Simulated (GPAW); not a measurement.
# Ballistic transport through a K chain with a Ti atom bridging one bond, cheap and dear, part 2 of 2

Wanted: the zero-bias transmission of a K chain with a Ti atom bridging one bond on a ladder of levels, with run times.

GPAW 26.7.0; GPAW LCAO, PAW setups; Landauer transmission from Green's functions with principal layers (ASE), zero bias.

So far, transmission at the Fermi level (one spin): step 2 (double-zeta polarised basis, PBE, GPAW) 0.722; step 3 (basis szp(dzp), PBE, GPAW) 0.0523; step 4 (basis sz(dzp), PBE, GPAW) 0.879; step 5 (LDA) 0.810.

### 8. Density threshold 1e-06: conv = 1e-06

The Hamiltonian is taken from the last density. The density threshold is one of the tests that end the cycle; the energy must settle too, so a loose value may not be the test that decides.

This step: GPAW LCAO, PAW setups; Landauer transmission from Green's functions with principal layers (ASE), zero bias (GPAW 26.7.0).

run.py

```python
import json
import numpy as np
from ase import Atoms
from ase.transport.calculators import TransportCalculator
from gpaw import GPAW, FermiDirac
from gpaw.lcao.tools import get_lcao_hamiltonian
from scipy.linalg import eigh

# The junction with lead layers at both ends, along the third cell vector
device = Atoms(
    ['K', 'K', 'K', 'K', 'K', 'Ti', 'K', 'K', 'K', 'K', 'K'],
    positions=[
        [4.50000, 4.50000, 2.05000],
        [4.50000, 4.50000, 6.15000],
        [4.50000, 4.50000, 10.25000],
        [4.50000, 4.50000, 14.35000],
        [4.50000, 4.50000, 18.45000],
        [6.78188, 4.50000, 20.60000],
        [4.50000, 4.50000, 22.75000],
        [4.50000, 4.50000, 26.85000],
        [4.50000, 4.50000, 30.95000],
        [4.50000, 4.50000, 35.05000],
        [4.50000, 4.50000, 39.15000]],
    cell=[[9.0, 0.0, 0.0], [0.0, 9.0, 0.0], [0.0, 0.0, 41.2]],
    pbc=True)

# One principal layer of the lead: the first 3 atoms of the device
lead = Atoms(
    ['K', 'K', 'K'],
    positions=[
        [4.50000, 4.50000, 2.05000],
        [4.50000, 4.50000, 6.15000],
        [4.50000, 4.50000, 10.25000]],
    cell=[[9.0, 0.0, 0.0], [0.0, 9.0, 0.0], [0.0, 0.0, 12.3]],
    pbc=True)

settings = dict(mode='lcao', basis='dzp', xc='PBE', h=0.2,
                occupations=FermiDirac(0.1), maxiter=250,
                mixer=dict(beta=0.1, nmaxold=8, weight=100.0),
                convergence=dict(density=1e-06))
energies = np.arange(-2, 2 + 1e-9, 0.05)
eta = 0.0001
n1, n2 = 1, 1
# k and -k transmit alike, so half of the mesh across the current serves
mesh = [(i, j) for i in range(n1) for j in range(n2) if (i, j) <= (-i % n1, -j % n2)]
weights = np.array([1 if (i, j) == (-i % n1, -j % n2) else 2 for i, j in mesh]) / (n1 * n2)

# [... helper functions left out ...]
fermi_lead = ground_state(lead, (1, 1, 9), 'lead.txt')
fermi_device = ground_state(device, (1, 1, 2), 'device.txt')
# [... loop over the mesh left out, but for ...]
        # Shift the lead onto the potential of the device's first layer
        shift = ((H[:, 0, 0] - H0[:, 0, 0]) / S0[0, 0]).real.mean()
# [...]
kT = 8.617333e-5 * 300
bias = [0.1, 0.2, 0.5, 1.0, 1.5, 2.0]
# [... integrals and printing left out ...]
```

Started as:

```console
> OMP_NUM_THREADS=1 OPENBLAS_NUM_THREADS=1 python run.py
```

What it wrote:

```text
basis functions: device 219, principal layer 57
Fermi level: lead -1.7160 eV, device -1.6135 eV; lead shifted by -0.0023 eV
largest coupling past the next layer 3.36e-07 eV, largest misfit of the first layer 0.017 eV
  E-E_F (eV)   T (one spin)  [channel counts left out]
    -2.000    4.8351e-11
    -1.950    4.6751e-11
    -1.900    5.5881e-11
    -1.850    4.9938e-11
    -1.800    4.9033e-11
    -1.750    4.8512e-11
    -1.700    4.8102e-11
    -1.650    4.7740e-11
    -1.600    4.7403e-11
    -1.550    4.7083e-11
    -1.500    4.6774e-11
    -1.450    4.6477e-11
    -1.400    4.6193e-11
    -1.350    4.5923e-11
    -1.300    4.5671e-11
    -1.250    4.5444e-11
[...]
1.650    1.8154e-01
     1.700    2.2345e-01
     1.750    2.2505e-01
     1.800    2.2901e-01
     1.850    2.7615e-01
     1.900    4.1227e-01
     1.950    6.6440e-01
     2.000    1.0420e+00
conductance at 300 K: 0.66594 G0 a cell; thermopower 19.17 uV/K
current from the zero-bias T(E) at 0.1 V: 5.0788 uA
current from the zero-bias T(E) at 0.2 V: 9.91 uA
current from the zero-bias T(E) at 0.5 V: 23.593 uA
current from the zero-bias T(E) at 1.0 V: 40.767 uA
current from the zero-bias T(E) at 1.5 V: 46.081 uA
current from the zero-bias T(E) at 2.0 V: 49.391 uA
```

Wall time 3.4 min (1 thread of Arm Neoverse V1, shared host); peak memory 1.4 GiB.

Numbers from this step:

| Item | Value |
| --- | --- |
| conductance | 0.6659 G₀ |
| largest coupling past the next principal layer | 3.36e-7 eV |
| largest misfit of the first principal layer | 0.01743 eV |
| shift that aligns the lead | -0.002349 eV |
| transmission at the Fermi level (one spin) | 0.7226 |

One spin. Transmission, zone mean against energy, zero at the Fermi level:

energy (eV), transmission, zone mean and a bar:
```
   -2.000       0.00 
   -1.800       0.00 
   -1.600       0.00 
   -1.400       0.00 
   -1.200       0.00 
   -1.000       0.00 
   -0.800       0.00 
   -0.600       0.19 ######
   -0.400       0.62 ##################
   -0.200       0.74 #####################
   -0.100       0.75 ######################
    0.000       0.72 #####################
    0.150       0.91 ##########################
    0.200       0.50 ##############
    0.400       0.33 #########
    0.600       0.13 ####
    0.800       0.02 #
    1.000       0.45 #############
    1.200       0.99 ############################
    1.400       0.05 #
    1.600       0.06 ##
    1.800       0.23 #######
    2.000       1.04 ##############################
```

Not self-consistent under bias; the bias window is split evenly. Current through one cell, from the zero-bias transmission against bias:

```tsv
bias (V)	current through one cell, from the zero-bias transmission (μA)
0.100	5.08
0.200	9.91
0.500	23.6
1.000	40.8
1.500	46.1
2.000	49.4
```

Table of transmission of the three most open eigenchannels by energy, zero at the Fermi level:

```tsv
energy (eV)	channel 1	channel 2	channel 3
-2.00	4.8e-11	0	0
-1.85	5.0e-11	0	0
-1.70	4.8e-11	0	0
-1.60	4.7e-11	0	0
-1.45	4.6e-11	0	0
-1.30	4.6e-11	0	0
-1.15	4.5e-11	0	0
-1.05	4.5e-11	0	0
-0.90	4.6e-11	0	0
-0.75	5.1e-11	0	0
-0.60	0.195	2.9e-11	0
-0.50	0.525	3.0e-11	0
-0.35	0.656	2.8e-11	0
-0.20	0.736	2.3e-11	0
-0.05	0.740	1.9e-12	0
0.00	0.723	1.5e-10	0
0.05	0.556	6.0e-11	0
0.20	0.502	3.8e-11	0
0.35	0.315	3.2e-11	0
0.50	0.258	2.8e-11	0
0.60	0.133	2.6e-11	0
0.75	8.4e-6	1.0e-12	0
0.90	0.184	2.2e-11	0
1.05	0.595	1.9e-11	0
1.15	0.883	1.7e-11	0
1.30	0.666	1.4e-11	0
1.45	0.00102	5.8e-11	5.8e-11
1.60	0.0392	0.0240	6.5e-6
1.70	0.158	0.0658	3.6e-7
1.85	0.256	0.0197	7.5e-7
2.00	0.716	0.326	5.3e-6
```

The conductance equals that of the dzp run to 0.2 %.

### 9. A second varied run

A last run, with other settings again.

run.py: that of step 8 with these lines changed.

```diff
@@ -37,5 +37,5 @@
 settings = dict(mode='lcao', basis='dzp', xc='PBE', h=0.2,
-                occupations=FermiDirac(0.1), maxiter=250,
+                occupations=FermiDirac(1.0), maxiter=75,
                 mixer=dict(beta=0.1, nmaxold=8, weight=100.0),
-                convergence=dict(density=1e-06))
+                convergence=dict(density=0.0001))
 energies = np.arange(-2, 2 + 1e-9, 0.05)
```

What it wrote:

```text
basis functions: device 219, principal layer 57
Fermi level: lead -1.5764 eV, device -1.8183 eV; lead shifted by 0.1605 eV
largest coupling past the next layer 3.36e-07 eV, largest misfit of the first layer 0.067 eV
  E-E_F (eV)   T (one spin)  [channel counts left out]
    -2.000    6.3659e-12
    -1.950    6.2992e-12
    -1.900    6.2317e-12
    -1.850    6.1633e-12
    -1.800    6.0938e-12
    -1.750    6.0230e-12
    -1.700    5.9503e-12
    -1.650    5.8750e-12
    -1.600    5.7956e-12
    -1.550    5.7090e-12
    -1.500    5.6067e-12
    -1.450    5.4592e-12
    -1.400    5.0232e-12
    -1.350    6.2480e-12
    -1.300    5.6850e-12
    -1.250    5.5282e-12
[...]
1.650    6.4910e-02
     1.700    7.9887e-01
     1.750    8.5547e-01
     1.800    9.9262e-01
     1.850    1.0495e+00
     1.900    8.8365e-01
     1.950    1.1283e+00
     2.000    7.3728e-01
conductance at 300 K: 0.5031 G0 a cell; thermopower -9.903 uV/K
current from the zero-bias T(E) at 0.1 V: 3.8819 uA
current from the zero-bias T(E) at 0.2 V: 7.6741 uA
current from the zero-bias T(E) at 0.5 V: 18.19 uA
current from the zero-bias T(E) at 1.0 V: 35.732 uA
current from the zero-bias T(E) at 1.5 V: 51.676 uA
current from the zero-bias T(E) at 2.0 V: 63.201 uA
```

It took 2.1 min on 1 thread; peak memory 1.4 GiB.

The run finished. A setting was moved off its sound value on purpose, so it serves as a test and not as the result.

The fault put into the input: a smearing of electronvolts (width = 1.0).

Side by side:

```tsv
quantity	this run	sound run	difference
conductance (G₀)	0.50310	0.66568	-0.163
largest coupling past the next principal layer (eV)	3.361e-7	3.359e-7	2.5e-10
largest misfit of the first principal layer (eV)	0.067260	0.017964	0.0493
shift that aligns the lead (eV)	0.16053	-0.0018473	0.162
transmission at the Fermi level (one spin)	0.51034	0.72232	-0.212
```

The two runs differ clearly in the shift that aligns the lead: 0.161 eV against -0.00185 eV.

### 10. What came out

```
conductance                                        : 0.666 G₀
transmission at the Fermi level, mean of the spins : 0.722
```

What this shows: In the dzp basis the junction conducts 0.666 G₀ at 300 K, with T = 0.722 a spin at the Fermi level; no smaller basis tried comes within 10 % of that conductance. At the Fermi level one eigenchannel carries the current (0.72). Measured against the first run (dzp), the nearest curve is that of dzp-LDA (r.m.s. 0.14) and the farthest that of szp (0.19). Over the compared runs wall time goes from 93 s (sz) to 165 s (dzp), on a shared host. The geometry was built from estimated bond lengths and not relaxed, so the numbers describe this model structure. The run had no spin polarisation, so a magnetic state, which chains and small molecules with open shells often have, wasn't tested. An evenly spaced straight chain is an idealisation: free chains tend to dimerise, zigzag or, where a band edge lies near the Fermi level, turn magnetic. The currents use the zero-bias T(E) throughout, which holds only while the bias is small against the distance to the nearest feature. Within about eight thermal energies of the Fermi level ln T(E) bends sharply from one computed energy to the next, or the lead's channel count changes, so the thermal averages, above all the thermopower, rest on an interpolation that may be rough.

[Logs are printed without paths, hosts, clocks, repeated set-up lines and the standing remarks that a program may print on its own settings, such as how far it seeks lower states.]

[Hosts, paths, dates, database ids (printed as entryN), source tags and the programs' standing remarks are cut or masked in the printed files.]
